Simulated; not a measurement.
# A CdBr2/CdCl2 heterostructure: alignment and tunnelling, part 2 of 2

Aim: the band alignment of CdBr2/CdCl2 and what a thin layer of the second crystal passes. The lead is CdBr2 1T layers and the layer set into it CdCl2 1T layers, on a common net of side 3.86 Å (-3.5 % and +0.0 % against typed lattice constants near PBE's). Layer spacings come from each crystal relaxed along the normal on that net, and the joins take the mean spacing. The first steps treat the bulk crystals alone.

PBE+D3(BJ) DFT, plane waves, PAW files (the session's first sound run).

So far, slowest decay in the lead, at its filling level (Å⁻¹): step 6 (T(E) of the stack, stack CdBr2 12 / CdCl2 3, barrier …) 0.232.

The structure was built from a prototype and need not be the compound's stable phase.

## 8. Transmission through the layer, stack CdBr2 12 / CdCl2 9, barrier thickness 17.63 Å

System of this step: CdBr2 (12) / CdCl2 (9). The cell holds 21 atoms: 8 Br, 7 Cd and 6 Cl. Its edges and angles: a = 3.860 Å, b = 3.860 Å, c = 43.401 Å, α = 90.0°, β = 90.0°, γ = 120.0°. Regions: 0: CdBr2, 12 atoms (8 Br and 4 Cd); 1: CdCl2, 9 atoms (6 Cl and 3 Cd). The structure's axis is c.

Contents of input.yaml:

```yaml
crystal:
  lattice:
    - [3.86, 0.0, 0.0]
    - [-1.93, 3.3428580586, 0.0]
    - [0.0, 0.0, 43.4012782526]
  atoms:
    - { symbol: Br, position: [0.3333333333, 0.6666666667, 0.0] }
    - { symbol: Cd, position: [0.0, 0.0, 0.0379015937] }
    - { symbol: Br, position: [0.6666666667, 0.3333333333, 0.0758031875] }
    - { symbol: Br, position: [0.3333333333, 0.6666666667, 0.1490943368] }
    - { symbol: Cd, position: [0.0, 0.0, 0.1869959305] }
    - { symbol: Br, position: [0.6666666667, 0.3333333333, 0.2248975242] }
    - { symbol: Br, position: [0.3333333333, 0.6666666667, 0.2981886735] }
    - { symbol: Cd, position: [0.0, 0.0, 0.3360902673] }
    - { symbol: Br, position: [0.6666666667, 0.3333333333, 0.373991861] }
    - { symbol: Br, position: [0.3333333333, 0.6666666667, 0.4472830103] }
    - { symbol: Cd, position: [0.0, 0.0, 0.485184604] }
    - { symbol: Br, position: [0.6666666667, 0.3333333333, 0.5230861978] }
    - { symbol: Cl, position: [0.3333333333, 0.6666666667, 0.593817242] }
    - { symbol: Cd, position: [0.0, 0.0, 0.6270022146] }
    - { symbol: Cl, position: [0.6666666667, 0.3333333333, 0.6601871872] }
    - { symbol: Cl, position: [0.3333333333, 0.6666666667, 0.7283581263] }
    - { symbol: Cd, position: [0.0, 0.0, 0.7615430989] }
    - { symbol: Cl, position: [0.6666666667, 0.3333333333, 0.7947280715] }
    - { symbol: Cl, position: [0.3333333333, 0.6666666667, 0.8628990106] }
    - { symbol: Cd, position: [0.0, 0.0, 0.8960839832] }
    - { symbol: Cl, position: [0.6666666667, 0.3333333333, 0.9292689558] }
kpoints:
  mp_grid: { grid: [8, 8, 1] }
scf:
  occupations: { method: fixed }
  max_iter: 120
hamiltonian:
  xc: pbe
output:
  eigenvalues: true
  dos: { projected: true, e_range: [-5, 7], de: 0.05 }
  transmission:
    leads: [[4, 7]]
    kpoints: [[0.0, 0.0]]
    e_range: [-1.5, 4.8]
    de: 0.08
  write_potential: true
  write_density: true
  volumetric_format: npy
checkpoint:
  write: b9.run
  compress: false
  write_wavefunctions: false
```

Launch:

```bash
> dft run input.yaml --threads 4 --pin off --max-ram 10240MiB --backend cpu --events-out ev --progress --plain --runs-dir out
```

Elapsed: 15 s, on 4 threads of AMD EPYC 9R14 (Zen 4), shared host; peak memory 1.9 GiB; 51 s of CPU time.

At the listed wavevectors the lead's channels close after -0.06 eV and open again at +2.90 eV (grid energies). At +3.10 eV, 0.2 eV over the upper of these grid energies, the mean transmission is 0.68, and at -0.26 eV it is 0. In the worse lead the potential repeats within 7.2 meV, which the program lets pass.

## 9. The series together

Times are for 4 threads of AMD EPYC 9R14 (Zen 4), shared host. The runs compared:

| no. | barrier thickness (Å) | potential step in the lower lead (meV) | time | memory (GiB) |
| --- | --- | --- | --- | --- |
| 1 | 5.95 | 7.2 | 8.9 s | 1.2 |
| 2 | 11.79 | 7.2 | 12 s | 1.6 |
| 3 | 17.63 | 7.2 | 15 s | 1.9 |

The runs together. Table of transmission, mean over the listed wavevectors by energy, zero at the highest filled level on the SCF mesh:

| energy (eV) | 5.95 | 11.79 | 17.63 |
| --- | --- | --- | --- |
| -1.50 | 0.561 | 0.873 | 0.658 |
| -1.26 | 0.575 | 0.419 | 0.638 |
| -1.10 | 0.549 | 0.235 | 0.122 |
| -0.86 | 0.454 | 0.0905 | 0.0152 |
| -0.62 | 0.210 | 0.0188 | 0.00161 |
| -0.46 | 0.00795 | 7.6e-6 | 7.2e-9 |
| -0.22 | 0 | 0 | 0 |
| 0.02 | 0 | 0 | 0 |
| 0.26 | 0 | 0 | 0 |
| 0.42 | 0 | 0 | 0 |
| 0.66 | 0 | 0 | 0 |
| 0.90 | 0 | 0 | 0 |
| 1.06 | 0 | 0 | 0 |
| 1.30 | 0 | 0 | 0 |
| 1.54 | 0 | 0 | 0 |
| 1.70 | 0 | 0 | 0 |
| 1.94 | 0 | 0 | 0 |
| 2.18 | 0 | 0 | 0 |
| 2.34 | 0 | 0 | 0 |
| 2.58 | 0 | 0 | 0 |
| 2.82 | 0 | 0 | 0 |
| 2.98 | 0.580 | 0.935 | 0.630 |
| 3.22 | 0.688 | 0.852 | 0.849 |
| 3.30 | 0.691 | 0.725 | 0.989 |
| 3.46 | 0.675 | 0.476 | 0.562 |
| 3.70 | 0.601 | 0.215 | 0.0703 |
| 3.86 | 0.501 | 0.111 | 0.0198 |
| 4.10 | 0.134 | 0.0126 | 0.00126 |
| 4.34 | 0 | 0 | 0 |
| 4.50 | 0 | 0 | 0 |
| 4.74 | 0 | 0 | 0 |

## 10. Band offsets

This step: Band offsets by the line-up of averaged potentials, PBE DFT, plane waves, PAW files.

The middles of both crystals in the thickest stack are taken as bulk-like. The averaged potential there ties each bulk run's band edges to one scale.

Contents of align.yaml:

```yaml
offset:
  left: { bulk: { run: CdBr2.run }, window: [6.973, 15.564], period: 6.4709 }
  right:
    bulk: { run: CdCl2.run }
    window: [30.189, 36.065]
    period: 5.8392
  interface: { run: b9.run, axis: 3 }
```

Launch:

```bash
> dft align-bands align.yaml -- --threads 4 --pin off
```

The job ended after 5.3 s (4 threads).

This step gave:

- valence-band offset: -1.002 eV
- conduction-band offset: -0.2812 eV
- line-up of the mean potentials: 0.8794 eV
- climb of the potential across the left window: 5.03e-6 eV
- climb of the potential across the right window: -2.42e-5 eV

The valence offset is -1.00 eV. Inside the windows the averaged potential varies by 1.0e-4 eV at most, within the program's limit of 0.03 eV. By hand: the valence edge lies +1.082 eV from the mean potential in the first crystal and -0.799 eV in the second, and the means differ by +0.879 eV across the join, so the offset is (-0.799) − (+1.082) + (+0.879) = -1.002 eV.

## 11. The alignment as a diagram

This step: Band alignment, PBE DFT, plane waves, PAW files.

No new run: the edges on one scale.

Band alignment, in eV, zero at the valence edge of the left side:

|  | conduction bottom | valence top |
| --- | --- | --- |
| CdBr2 (PBE) | 2.82 | 0.00 |
| CdCl2 (PBE) | 2.53 | -1.00 |

## 12. Relaxing the interfaces

This step: PBE+D3(BJ) DFT, plane waves, PAW files.

The stack is relaxed at a fixed cell, since the spacings at the joins were only estimated. The total length stays as laid. The atoms in the middle of the lead are held.

input.yaml: that of step 8 with these lines changed.

```diff
@@ -34,16 +34,8 @@
   xc: pbe
+  dispersion: d3bj
+relax:
+  f_tol: 0.03
+  max_steps: 40
+  constraints: [{ sites: [3, 4, 5, 6, 7, 8] }]
 output:
-  eigenvalues: true
-  dos: { projected: true, e_range: [-5, 7], de: 0.05 }
-  transmission:
-    leads: [[4, 7]]
-    kpoints: [[0.0, 0.0]]
-    e_range: [-1.5, 4.8]
-    de: 0.08
-  write_potential: true
-  write_density: true
-  volumetric_format: npy
-checkpoint:
-  write: b9.run
-  compress: false
-  write_wavefunctions: false
+  forces: true
```

Launch:

```bash
> dft run input.yaml --threads 4 --pin off --max-ram 10240MiB --backend cpu --events-out ev --progress --plain --runs-dir out
```

Elapsed: 8.4 s, on 4 threads; peak memory 2.1 GiB; 32 s of CPU time.

No atom moved by 0.005 Å in the relaxation.

This step gave:

| Quantity | Value |
| --- | --- |
| free energy | -86549.1460 eV |

The largest force component on a free atom ends at 0.0017 eV/Å.

## 13. T(E) with relaxed joins, stack CdBr2 12 / CdCl2 9, barrier thickness 17.63 Å

This step: PBE DFT, plane waves, PAW files; ballistic transmission by layer matching, the first crystal as both leads.

T(E) again on the relaxed positions.

input.yaml: that of step 12 with these lines changed.

```diff
@@ -34,8 +34,16 @@
   xc: pbe
-  dispersion: d3bj
-relax:
-  f_tol: 0.03
-  max_steps: 40
-  constraints: [{ sites: [3, 4, 5, 6, 7, 8] }]
 output:
-  forces: true
+  eigenvalues: true
+  dos: null
+  transmission:
+    leads: [[4, 7]]
+    kpoints: [[0.0, 0.0]]
+    e_range: [-1.5, 4.8]
+    de: 0.08
+  write_potential: true
+  write_density: true
+  volumetric_format: npy
+checkpoint:
+  write: relaxed.run
+  compress: false
+  write_wavefunctions: false
```

It took 14 s on 4 threads; peak memory 1.9 GiB.

This step gave:

```
free energy : -86543.5547 eV
```

One spin. The transmission, mean over the listed wavevectors by energy, zero at the highest filled level on the SCF mesh:

energy (eV), transmission, mean over the listed wavevectors and a bar:
```
  -1.5000      0.658 ####################
  -1.3400      0.990 ##############################
  -1.2600      0.638 ###################
  -1.0200      0.057 ##
  -0.7800      0.008 
  -0.4600      0.000 
  -0.2200      0.000 
   0.0200      0.000 
   0.2600      0.000 
   0.5000      0.000 
   0.7400      0.000 
   0.9800      0.000 
   1.2200      0.000 
   1.4600      0.000 
   1.7800      0.000 
   2.0200      0.000 
   2.2600      0.000 
   2.5000      0.000 
   2.7400      0.000 
   2.9800      0.630 ###################
   3.2200      0.849 ##########################
   3.3000      0.989 ##############################
   3.4600      0.562 #################
   3.7800      0.037 #
   4.0200      0.005 
   4.2600      0.000 
   4.5000      0.000
```

At the listed wavevectors the lead's channels close after -0.06 eV and open again at +2.90 eV (grid energies). At +3.10 eV, 0.2 eV over the upper of these grid energies, the mean transmission is 0.68, and at -0.26 eV it is 0. In the worse lead the potential repeats within 7.2 meV, which the program lets pass.

## 14. Band offsets on the relaxed joins

This step: Band offsets by the line-up of averaged potentials, PBE DFT, plane waves, PAW files.

The spacings at the joins set the interface dipole, so the alignment is repeated on the relaxed stack.

align.yaml: that of step 10 with these lines changed.

```diff
@@ -6,2 +6,2 @@
     period: 5.8392
-  interface: { run: b9.run, axis: 3 }
+  interface: { run: relaxed.run, axis: 3 }
```

Launch:

```bash
> dft align-bands align.yaml -- --threads 4 --pin off
```

Run time: 0.22 s. Hardware: 4 threads.

The valence offset is -1.00 eV. Inside the windows the averaged potential varies by 1.0e-4 eV at most, within the program's limit of 0.03 eV. By hand: the valence edge lies +1.082 eV from the mean potential in the first crystal and -0.799 eV in the second, and the means differ by +0.879 eV across the join, so the offset is (-0.799) − (+1.082) + (+0.879) = -1.002 eV.

## 15. A repeat with changed settings

This step: PBE DFT, plane waves, PAW files; ballistic transmission by layer matching, the first crystal as both leads; changed: output.transmission.e_range = [1, -1].

System of this step: CdBr2 (12) / CdCl2 (3). The cell holds 15 atoms: 8 Br, 5 Cd and 2 Cl. Its edges and angles: a = 3.860 Å, b = 3.860 Å, c = 31.723 Å, α = 90.0°, β = 90.0°, γ = 120.0°. Regions: 0: CdBr2, 12 atoms (8 Br and 4 Cd); 1: CdCl2, 3 atoms (2 Cl and 1 Cd). The structure's axis is c.

This run repeats an earlier one, its twin (the barrier run, CdBr2 12 / CdCl2 3), with one setting changed (output.transmission.e_range; files written aside). The setting was drawn as a possible misstep, on purpose. Where the input is shown as a difference, that is against the step before, not the twin.

Contents of input.yaml:

```yaml
crystal:
  lattice:
    - [3.86, 0.0, 0.0]
    - [-1.93, 3.3428580586, 0.0]
    - [0.0, 0.0, 31.7227855402]
  atoms:
    - { symbol: Br, position: [0.3333333333, 0.6666666667, 0.0] }
    - { symbol: Cd, position: [0.0, 0.0, 0.0518547658] }
    - { symbol: Br, position: [0.6666666667, 0.3333333333, 0.1037095317] }
    - { symbol: Br, position: [0.3333333333, 0.6666666667, 0.2039822382] }
    - { symbol: Cd, position: [0.0, 0.0, 0.255837004] }
    - { symbol: Br, position: [0.6666666667, 0.3333333333, 0.3076917699] }
    - { symbol: Br, position: [0.3333333333, 0.6666666667, 0.4079644764] }
    - { symbol: Cd, position: [0.0, 0.0, 0.4598192422] }
    - { symbol: Br, position: [0.6666666667, 0.3333333333, 0.5116740081] }
    - { symbol: Br, position: [0.3333333333, 0.6666666667, 0.6119467146] }
    - { symbol: Cd, position: [0.0, 0.0, 0.6638014804] }
    - { symbol: Br, position: [0.6666666667, 0.3333333333, 0.7156562462] }
    - { symbol: Cl, position: [0.3333333333, 0.6666666667, 0.8124263652] }
    - { symbol: Cd, position: [0.0, 0.0, 0.8578281231] }
    - { symbol: Cl, position: [0.6666666667, 0.3333333333, 0.903229881] }
kpoints:
  mp_grid: { grid: [8, 8, 1] }
scf:
  occupations: { method: fixed }
  max_iter: 120
hamiltonian:
  xc: pbe
output:
  eigenvalues: true
  transmission:
    leads: [[4, 7]]
    kpoints: [[0.0, 0.0]]
    e_range: [1, -1]
    de: 0.08
  write_potential: true
  write_density: true
  volumetric_format: npy
```

Launch:

```bash
> dft run input.yaml --threads 4 --pin off --max-ram 10240MiB --backend cpu --events-out ev --progress --plain --runs-dir out
```

It took 0.06 s on 4 threads; peak memory 0.1 GiB.

The program refused the input before any cycle.

The program's message: “Error: invalid value for `output.transmission.e_range`: [1, -1] eV must be finite with min < max”

The change that led to it: output.transmission.e_range = [1, -1].

## 16. What came out

* valence-band offset (barrier less lead): -1.00 eV
* conduction-band offset (barrier less lead): -0.281 eV
* valence-band offset, relaxed joins: -1.00 eV
* conduction-band offset, relaxed joins: -0.281 eV

On joins as laid the valence offset is -1.00 eV and the conduction offset -0.28 eV. The gaps are staggered (type II): the layer blocks holes and collects electrons. Relaxing the joins leaves the cell's gap unchanged within 5 meV. The offsets join the lowest edges, whatever their valley, so carriers of one wavevector can meet a higher barrier. On relaxed joins the offsets are -1.00 and -0.28 eV, of the same type. A semilocal functional narrows gaps, and that error enters the offsets. The transmission is the mean over the listed wavevectors alone, without spin-orbit coupling.

[Logs are printed without paths, hosts, clocks, repeated set-up lines and the standing remarks that a program may print on its own settings, such as how far it seeks lower states.]

[Hosts, paths, dates, database ids (printed as entryN), source tags and the programs' standing remarks are cut or masked in the printed files.]
